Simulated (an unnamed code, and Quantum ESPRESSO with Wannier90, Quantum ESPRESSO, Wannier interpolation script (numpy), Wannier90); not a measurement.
## free-standing square Re monolayer, spacing 2.904 A in the unnamed code and in Quantum ESPRESSO with Wannier90

The same cell of free-standing square Re monolayer, spacing 2.904 A goes through two programs. Which numbers are robust?

Main program and level: unnamed code, and Quantum ESPRESSO with Wannier90; PBE, plane waves, spinors with spin–orbit coupling; Wannier interpolation.

### Step 1. The starting structure

The cell holds 1 atom: 1 Re. Its edges and angles: a = 2.904 Å, b = 2.904 Å, c = 14.000 Å, α = 90.0°, β = 90.0°, γ = 90.0°. model lattice. Vacuum lies along c.

 

### Step 2. Self-consistent run, the unnamed code

Without spin–orbit coupling the anomalous Hall conductivity of a collinear magnet vanishes, so the run uses two-component states. It also sets the energy scale for the windows of the Wannier step. With the coupling on, the direction of the moments lowers the symmetry and decides which components may be finite. A path through the zone is solved too, as a test for the model.

Starting order: parallel moments, majority spin along (0.00, 0.00, 1.00).

input.yaml reads:

```yaml
crystal:
  lattice:
    - [2.904, 0.0, 0.0]
    - [0.0, 2.904, 0.0]
    - [0.0, 0.0, 14.0]
  atoms:
    - { symbol: Re, position: [0.0, 0.0, 0.5], spin: 1.0, spin_axis: [0.0, 0.0, 1.0] }
kpoints:
  mp_grid: { grid: [7, 7, 1] }
  band_path:
    path: [[0.0, 0.0, 0.0], [0.0, 0.5, 0.0], [0.5, 0.5, 0.0], [0.0, 0.0, 0.0]]
    npoints: 15
scf:
  occupations: { method: gaussian, width: 0.05 }
  n_extra_bands: 13
  max_iter: 120
hamiltonian:
  xc: pbe
  pseudopotentials: { kind: nc_fr }
magnetization:
  noncollinear: true
  spin_orbit: true
basis:
  ecutwfc: 780.0
output:
  write_bands: true
  eigenvalues: true
checkpoint:
  write: ck
```

Launch:

```
$ dft run input.yaml --threads 2 --pin off --max-ram 6144MiB --backend cpu --events-out ev --progress --plain --runs-dir out
```

Numbers of over 12 decimals in the logs are rounded to 6 here.

The program printed:

```text
Warning: basis.ecutwfc = 780 eV is below the records' recommended 979.609905 eV, and the density's cutoff is lower with it unless basis.ecutrho_ratio is high enough to keep the records' density cutoff: compare with a run at a higher cutoff
scf.n_extra_bands = 13 over 15 filled bands (N_el = 15.0): the run solves 28 bands
Engine: dft, aarch64-unknown-linux-gnu
Pseudopotentials: kind: nc_fr
[...]
k-point 0: bands = [... 11 lower, -4.0956, -3.1657, -1.7633, -0.5622, -0.4281, -0.3974, 0.1263, 0.2036, ... 9 higher]
  k-point 1: bands = [... 11 lower, -3.7452, -3.0144, -1.9709, -1.2917, -1.0127, -0.4255, 0.0817, 0.5505, ... 9 higher]
  k-point 2: bands = [... 11 lower, -2.9383, -2.6078, -2.5393, -2.0200, -0.9966, -0.6113, -0.3459, 0.0297, ... 9 higher]
  k-point 9: bands = [... 11 lower, -2.6141, -2.3103, -1.8277, -1.4926, 0.3070, 0.9352, 1.4161, 2.3761, ... 9 higher]
[key lines of the parts left out:]
SCF converged after 23 iterations
Magnetization: |M| = 1.4393 μB,  M = (+0.0000, +0.0000, +1.4393) μB
Free energy (F): -2361.639736 eV
Fermi energy:    -1.260565 eV
```

It took 40 s on 2 threads of Arm Neoverse V2, shared host; peak memory 0.78 GiB.

Read from the output:

```yaml
fermi_energy: -1.261 eV
magnetization: 1.439 μB
```

The run ends ferromagnetic, in the typed pattern.

The cutoff lies under the one recommended for these potentials, to save time; total energies need not be converged at it.

### Step 3. The Wannier set

The dense sums are done on a tight-binding model made from this coarse mesh. The frozen window covers the Fermi energy, where the model has to be best; the outer window reaches high to give the trial orbitals states to project on.

Trial orbitals: Re 6s, Re 6p and Re 5d (18 spinor functions). The windows are counted from the Fermi energy of the run before: outer to 38.0 eV above it, frozen to 3.0 eV.

input.yaml, the sections that differ from step 2:

```yaml
kpoints:
  mp_grid: { grid: [7, 7, 1] }
checkpoint:
  read: ck
  post_process_only: true
output:
  wannier:
    kmesh: [5, 5, 1]
    projections:
      - { species: Re, l: s, shell: 6 }
      - { species: Re, l: p, shell: 6 }
      - { species: Re, l: d, shell: 5 }
    seedname: w
    disentanglement:
      window: [-7.04, 36.74]
      frozen_window: [-7.04, 1.74]
      conv_tol: 1.0e-07
      mix: 1.0
    minimise: true
    conv_tol: 1.0e-05
    max_iter: 1500
    write_tb: true
    ahc: { kmesh: [15, 15, 1], sigma_tolerance_s_per_cm: 10.0 }
# crystal, scf, hamiltonian, magnetization, basis: as in step 2
```

The program printed:

```text
[...]
Re: the file doesn't list 6p, so it is added from the neutral free atom
[...]
Crystal: 1 atoms, lattice volume = 118.065 Å³
Basis set: ecut = 780 eV, 5863 PW (Γ)
Bands: 28, of which v1, the nominal top of the filled ones, is band 15 counted from 1 (14 counted from 0)
Symmetry: 8 space group operations + 8 with time reversal
[...]
k-points: 10 of 49 (time reversal used)
[...]
Wannier search: line search 1 of at most 1500: gauge-dependent spread (as the search counts it) 12.3657605 Å², largest recent change 2.5e0 Å² and fall left 6.0e-2 Å² against conv_tol 1.0e-5 Å², 0 stops escaped
WARN: <dir> by an estimate from the overlaps, the levels of the selected subspace lie 0.020 eV from the frozen bands on average, midway between mesh points. Up to 0.02 eV counts as a good interpolation. More projections, another frozen window or a finer output.wannier.kmesh can bring them closer
[key lines of the parts left out:]
Magnetization: |M| = 1.4393 μB,  M = (-0.0000, +0.0000, +1.4393) μB
Free energy (F): -2361.639736 eV
Fermi energy:    -1.260565 eV
```

It took 3.8 min on 2 threads; peak memory 1.8 GiB.

This step gave:

- gauge-invariant spread: 18.32 Å²
- total spread: 22.77 Å²
- line searches of the spread: 46
- subspace iterations: 94
- mean miss of frozen states between mesh points: 0.02026 eV

The run warns that some states missed the solver's threshold; the test on the path below shows whether that reached the model.

### Step 4. Berry-phase sums

The Berry curvature peaks sharply where spin–orbit coupling splits states near the Fermi energy, so the sum is repeated on finer meshes, and a temperature smooths the occupation step.

A script picks the subspace from the projections, lowers the spread by a short descent, and takes spin and orbital operators from the orthonormalised projections. Pairs of states closer than 0.02 eV are damped in the spin and orbital sums (the key broadening serves the optics alone). Meshes are rounded to multiples of the Wannier mesh, and the results are averaged over the point group, which imposes its zeros and equalities. The tops of the windows are set anew from the energies on the Wannier mesh. The key l_leaves_out drops the listed p shells from the orbital operator. The cell holds 14.0 Å along the normal, vacuum included. Logs give S/cm of that cell; tables and results give the sheet's conductance, and components with a current or field along the normal have no meaning. The axis is that of the majority spin, which the programs print as a positive magnetization.

berry.in reads:

```
seed = w
model = projections
fermi_energy = -1.26056
temperature = 300
threads = 2
electrons = 7
moments = -0.000 0.000 0.879
meshes = 55 55 1  120 120 1  180 180 1
reduce_mesh = true
outer_window = -7.04 36.71
frozen_window = -7.04 1.74
subspace_iterations = 15
spread_steps = 150
start = atomic
l_leaves_out = 2  # p shells of the metals
broadening = 0.1
plane = -0.5 -0.5 -0.0  1 0 0  0 1 0
plane_points = 61
node_window = 0.2
node_mesh = 14
tight_binding_limit = true
bands_file = bands.tsv
path = 0 0 0  0 0.5 0  0.5 0.5 0  0 0 0
check_window = 1.5
```

Launch:

```
$ python berry.py berry.in
```

The program printed:

```text
Wannier interpolation of Berry-phase quantities

 bands 142, functions 18, k-points 25 (5 5 1), neighbours 6
 states in the outer window: 113 to 133; frozen: 11 to 14
 subspace: Omega_I = 17.9154 A^2 after 15 iterations; least singular value of the projections 1.05e-01; spread descent 150 steps; share on the trial orbitals 0.9472
 total spread 22.3749 A^2
   n      centre (A)                     spread (A^2)
   1   -0.3005   -0.1487    7.7673     1.4029
   2   -0.4241   -0.4095    6.7463     1.2160
   3   -0.3775    0.1499    6.2718     1.3729
   4    0.0724   -0.1372    6.2357     1.3515
   5    0.3606    0.3950    7.5851     1.3008
   6    0.4579   -0.4777    6.8940     1.2136
[...]
sums are averaged over 16 operations of the point group (8 with time reversal)
 Fermi level of the model for 7 electrons at 300 K: -1.3928 eV (-132 meV from the typed one)

 bands on the path within 1.5 eV of the Fermi level: miss against the run's own, r.m.s. 21.1 meV, largest 116 meV (566 levels)
 model ready after 4 s

 anomalous Hall conductivity at the Fermi level (S/cm)
   mesh            T = 0: yz          zx          xy    |  T: yz          zx          xy       seconds   points summed
   55   55    1          0.0         0.0      -722.2  |         0.0         0.0      -693.8       0.8      3025
  120  120    1          0.0         0.0      -716.1  |         0.0         0.0      -690.7       0.6      2275
  180  180    1          0.0         0.0      -701.7  |         0.0         0.0      -691.0       1.2      4750
 mesh 55 55 1: spin Hall z:xy x:yz y:zx     211.7      29.5      46.5; orbital    1000.6    -363.9      80.4; Nernst   0.000   0.000   1.488
 mesh 120 120 1: spin Hall z:xy x:yz y:zx     211.2      29.7      46.7; orbital    1000.3    -364.3      80.2; Nernst   0.000   0.000   1.483
 mesh 180 180 1: spin Hall z:xy x:yz y:zx     211.3      29.7      46.7; orbital    1000.8    -364.0      80.3; Nernst   0.000   0.000   1.471
 without the off-diagonal position elements, mesh 120 120 1, at T:         0.0         0.0      -678.1
 largest part removed by the averaging on the shifted mesh 55 55 1 (noise of model and mesh): ahc 0, shc 4, ohc 6

 at the Fermi level, T = 300 K: states below 7.000, density of states 1.603 /eV a cell
 anomalous Nernst conductivity yz zx xy (A/(m K)):     0.000     0.000     1.471
 plasma energies xx yy zz (eV):    3.445    3.445    0.000
 spin moment of the model (muB):    0.000    0.000    1.322
 orbital moment about the atoms (muB):   0.0000   0.0000   0.0071
 spin Hall conductivity ((hbar/e) S/cm); rows current, columns field
   x         0.0        0.0        0.0
             0.0        0.0       29.7
             0.0      -46.7        0.0
   y         0.0        0.0      -29.7
             0.0        0.0        0.0
            46.7        0.0        0.0
   z         0.0      211.3        0.0
          -211.3        0.0        0.0
             0.0        0.0        0.0
 orbital (atom-centred) Hall conductivity ((hbar/e) S/cm); rows current, columns field
   x         0.0        0.0        0.0
             0.0        0.0     -364.0
             0.0      -80.3        0.0
   y         0.0        0.0      364.0
             0.0        0.0        0.0
            80.3        0.0        0.0
   z         0.0     1000.8        0.0
         -1000.8        0.0        0.0
             0.0        0.0        0.0
[...]
curvature map on 61 x 61 points: largest |Omega| x y z (A^2)        0.1        0.2      102.1

 touching points of neighbouring bands within 0.2 eV: 1 found (0 s; the search isn't exhaustive)
    k (fractional)              lower band  E-EF (eV)  Chern number
   0.1633   0.1647   0.0000        7      -0.001 line or unresolved

 done after 7 s
```

Run time: 8 s. Hardware: 2 threads; peak memory 0.27 GiB; 11 s of CPU time.

Counting electrons on the dense mesh moves the Fermi energy by -132 meV from the typed one; the mesh and smearing of the self-consistent run and the miss of the model all enter. All sums of the script use the moved value.

The model follows the run's bands within 1.5 eV of the Fermi energy to 21 meV r.m.s. and 116 meV at worst, inside the 50 and 400 meV that were set as limits.

On the meshes from coarse to fine the Hall conductance at 300 K reads -2.507, -2.496 and -2.497 e²/h. The last step changes it by under 1 %, so at the Fermi energy the sum has settled for this model.

On the meshes from coarse to fine the spin Hall component z:xy at 300 K reads 0.765, 0.763 and 0.764 (hbar/e) e²/h. The last step changes it by under 1 %, so at the Fermi energy the sum has settled for this model.

T = 300 K, mesh [180, 180, 1]. The anomalous Hall conductivity, xy by shift of the Fermi energy, zero at the neutral filling:

```tsv
shift of the Fermi energy (eV)	anomalous Hall conductivity, xy (e²/h)
-1.50	0.051
-1.40	0.396
-1.35	0.633
-1.25	1.80
-1.20	2.15
-1.10	1.14
-1.00	-1.38
-0.95	-1.60
-0.85	-1.18
-0.75	-1.51
-0.70	-1.23
-0.60	-0.459
-0.55	-0.454
-0.45	-0.798
-0.35	0.035
-0.30	0.036
-0.20	-0.408
-0.10	-1.41
-0.05	-2.06
0.00	-2.50
0.05	-2.80
0.10	-3.05
0.20	-3.10
0.30	-2.86
0.35	-2.61
0.45	-1.71
0.55	-1.02
0.60	-0.875
0.70	-1.65
0.75	-3.26
0.85	-3.15
0.95	-1.60
1.00	-1.13
1.10	-0.429
1.20	-0.282
1.25	-0.362
1.35	-0.721
1.40	-0.832
1.50	0.579
```

T = 300 K, mesh [180, 180, 1]. The spin Hall conductivity, z:xy by shift of the Fermi energy, zero at the neutral filling:

```tsv
shift of the Fermi energy (eV)	spin Hall conductivity, z:xy ((hbar/e) e²/h)
-1.50	-1.77
-1.35	-1.88
-1.20	-2.44
-1.05	-0.911
-0.95	-0.194
-0.80	0.307
-0.65	0.229
-0.50	0.437
-0.35	0.82
-0.20	0.74
-0.05	0.691
0.00	0.764
0.05	0.89
0.20	1.45
0.35	2.01
0.50	1.70
0.65	1.21
0.80	-0.365
0.95	0.14
1.05	0.295
1.20	0.344
1.35	0.109
1.50	0.538
```

### Step 5. The state with spin–orbit coupling, Quantum ESPRESSO

The second program starts from the same cell and the same pattern of moments (typed as fractions of the valence charge, somewhat larger).

Starting order: parallel moments, majority spin along (0.00, 0.00, 1.00).

scf.in reads:

```
&control
  calculation = 'scf', prefix = 'w', outdir = './tmp', pseudo_dir = './pseudo'
/
&system
  ibrav = 0, nat = 1, ntyp = 1
  ecutwfc = 49
  occupations = 'smearing', smearing = 'gauss', degauss = 0.009996
  nbnd = 29
  noncolin = .true., lspinorb = .true.
  starting_magnetization(1) = 0.100, angle1(1) = 0.0000, angle2(1) = 0.0000
/
&electrons
  conv_thr = 1e-09, mixing_beta = 0.4, mixing_mode = 'plain', electron_maxstep = 100
/
CELL_PARAMETERS angstrom
 2.90400000 0.00000000 0.00000000
 0.00000000 2.90400000 0.00000000
 0.00000000 0.00000000 14.00000000
ATOMIC_SPECIES
 Re 1.0 Re.upf
ATOMIC_POSITIONS crystal
 Re 0.00000000 0.00000000 0.50000000
K_POINTS automatic
 7 7 1 0 0 0
```

Launch:

```
$ OMP_NUM_THREADS=1 mpirun -n 2 pw.x -nk 2 -in scf.in > scf.out
```

The program printed:

```text
[excerpt: banner, timings and solver notes left out]
Program PWSCF v.7.5 starts
     bravais-lattice index     =            0
     lattice parameter (alat)  =       5.4878  a.u.
     unit-cell volume          =     796.7423 (a.u.)^3
     number of atoms/cell      =            1
     number of atomic types    =            1
     number of electrons       =        15.00
     number of Kohn-Sham states=           29
[...]
Called by *egterg:
     Called by h_psi:
     General routines
     Parallel routines
=------------------------------------------------------------------------------=
   JOB DONE.
=------------------------------------------------------------------------------=
=------------------------------------------------------------------------------=
   JOB DONE.
=------------------------------------------------------------------------------=
[key lines of the parts left out:]
total magnetization       =     0.00     0.00     1.31 Bohr mag/cell
!    total energy              =    -173.57431772 Ry
the Fermi energy is    -1.2666 ev
convergence has been achieved in  15 iterations
```

This step gave:

| Item | Value |
| --- | --- |
| Fermi energy | -1.267 eV |
| magnetization | 0, 0, 1.31 μB |
| absolute magnetization | 1.32 μB |

The run ends ferromagnetic, in the typed pattern.

### Step 6. States on the Wannier mesh

This interface needs every point of a uniform mesh, without symmetry, and many empty states for the outer window.

nscf.in reads:

```
&control
  calculation = 'nscf', prefix = 'w', outdir = './tmp', pseudo_dir = './pseudo', verbosity = 'low'
/
&system
  ibrav = 0, nat = 1, ntyp = 1
  ecutwfc = 49
  occupations = 'smearing', smearing = 'gauss', degauss = 0.009996
  nbnd = 89
  noncolin = .true., lspinorb = .true.
  starting_magnetization(1) = 0.100, angle1(1) = 0.0000, angle2(1) = 0.0000
  nosym = .true., noinv = .true.
/
&electrons
  conv_thr = 1e-09, mixing_beta = 0.4, mixing_mode = 'plain', electron_maxstep = 100, diago_full_acc = .true.
/
CELL_PARAMETERS angstrom
 2.90400000 0.00000000 0.00000000
 0.00000000 2.90400000 0.00000000
 0.00000000 0.00000000 14.00000000
ATOMIC_SPECIES
 Re 1.0 Re.upf
ATOMIC_POSITIONS crystal
 Re 0.00000000 0.00000000 0.50000000
K_POINTS crystal
25
 0.0000000000 0.0000000000 0.0000000000 0.04000000
 0.0000000000 0.2000000000 0.0000000000 0.04000000
 0.0000000000 0.4000000000 0.0000000000 0.04000000
 ... (the rest of the uniform mesh)
```

Launch:

```
$ OMP_NUM_THREADS=1 mpirun -n 2 pw.x -nk 2 -in nscf.in > nscf.out
```

The program printed:

```text
[excerpt: banner, timings and solver notes left out]
[banner, memory and clock lines left out]
     bravais-lattice index     =            0
     lattice parameter (alat)  =       5.4878  a.u.
     unit-cell volume          =     796.7423 (a.u.)^3
     number of atoms/cell      =            1
     number of atomic types    =            1
     number of electrons       =        15.00
     number of Kohn-Sham states=           89
     kinetic-energy cutoff     =      49.0000  Ry
     charge density cutoff     =     196.0000  Ry
[...]
19.1206  19.5863  19.6652  19.8500  19.8746  19.9419  20.0425  20.1381
    20.3302  20.8276  21.1769  21.4547  22.0125  22.3266  22.5843  22.6145
    22.6392  22.8583  23.5525  23.9022  24.3917  24.7785  25.1065  25.4463
    25.6104  25.6189  26.0071  26.0606  26.1838  26.5287  26.5654  26.6705
    27.0595
     the Fermi energy is    -1.3730 ev
     (compare with:    -1.2666 eV, computed in scf)
     XML data file, pseudopotentials, collected wavefunctions
```

### Step 7. The interface to Wannier90

Overlaps between neighbouring points give spreads and the position operator; the spin matrices serve the spin current.

pw2wan.in reads:

```
&inputpp
  outdir = './tmp', prefix = 'w', seedname = 'w'
  write_mmn = .true., write_amn = .true., write_spn = .true., spn_formatted = .true.
/
```

Launch:

```
$ OMP_NUM_THREADS=1 mpirun -n 2 pw2wannier90.x -in pw2wan.in > pw2wannier90.out
```

The program printed:

```text
[excerpt: banner, timings and solver notes left out]
[banner, memory and clock lines left out]
     Reading nscf_save data
     ./tmp/w.save/
     IMPORTANT: XC functional enforced from input :
     Exchange-correlation= PBE
                           (   1   4   3   4   0   0   0)
     Any further DFT definition will be discarded
     Please, verify this is what you really want
     Reading collected, re-writing distributed wavefunctions
      Spin CASE ( non-collinear )
  Wannier mode is: standalone
  -----------------
  *** Reading nnkp
  -----------------
[...]
0.000000    0.000000    2.410468  1  1  1    1.000000
[... cut ...]
  *** Compute  A projections
  Number of local k points =       25
  AMN calculated
  ---------------
  *** Compute  M
  ---------------
  Number of local k points =       25
  MMN calculated
  ------------------
  *** Compute  Spin
  ------------------
  Number of local k points =       25
  SPIN calculated
  *** Orbital terms are not computed
  *** SHC terms are not computed
  ----------------
  *** Write bands
  ----------------
  *** Plot info is not printed
  *** Parity info is not printed
  ------------
  *** Stop pp
  ------------
     Internal routines:
     Internal routines:
```

(Continued in part 2 of 2.)

[Logs and program files are shortened in this print: banners, set-up blocks, solver, clock and traceback lines can be left out without a mark of their own.]

[Logs are printed without paths, hosts, clocks, repeated set-up lines and the standing remarks that a program may print on its own settings, such as how far it seeks lower states.]

[Hosts, paths, dates, database ids (printed as entryN), source tags and the programs' standing remarks are cut or masked in the printed files.]

[Where a cell is said to come from a database of computed structures, the database is the Materials Project.]

[Lattice constants of own cells that a recipe calls measured were typed without a cited source.]
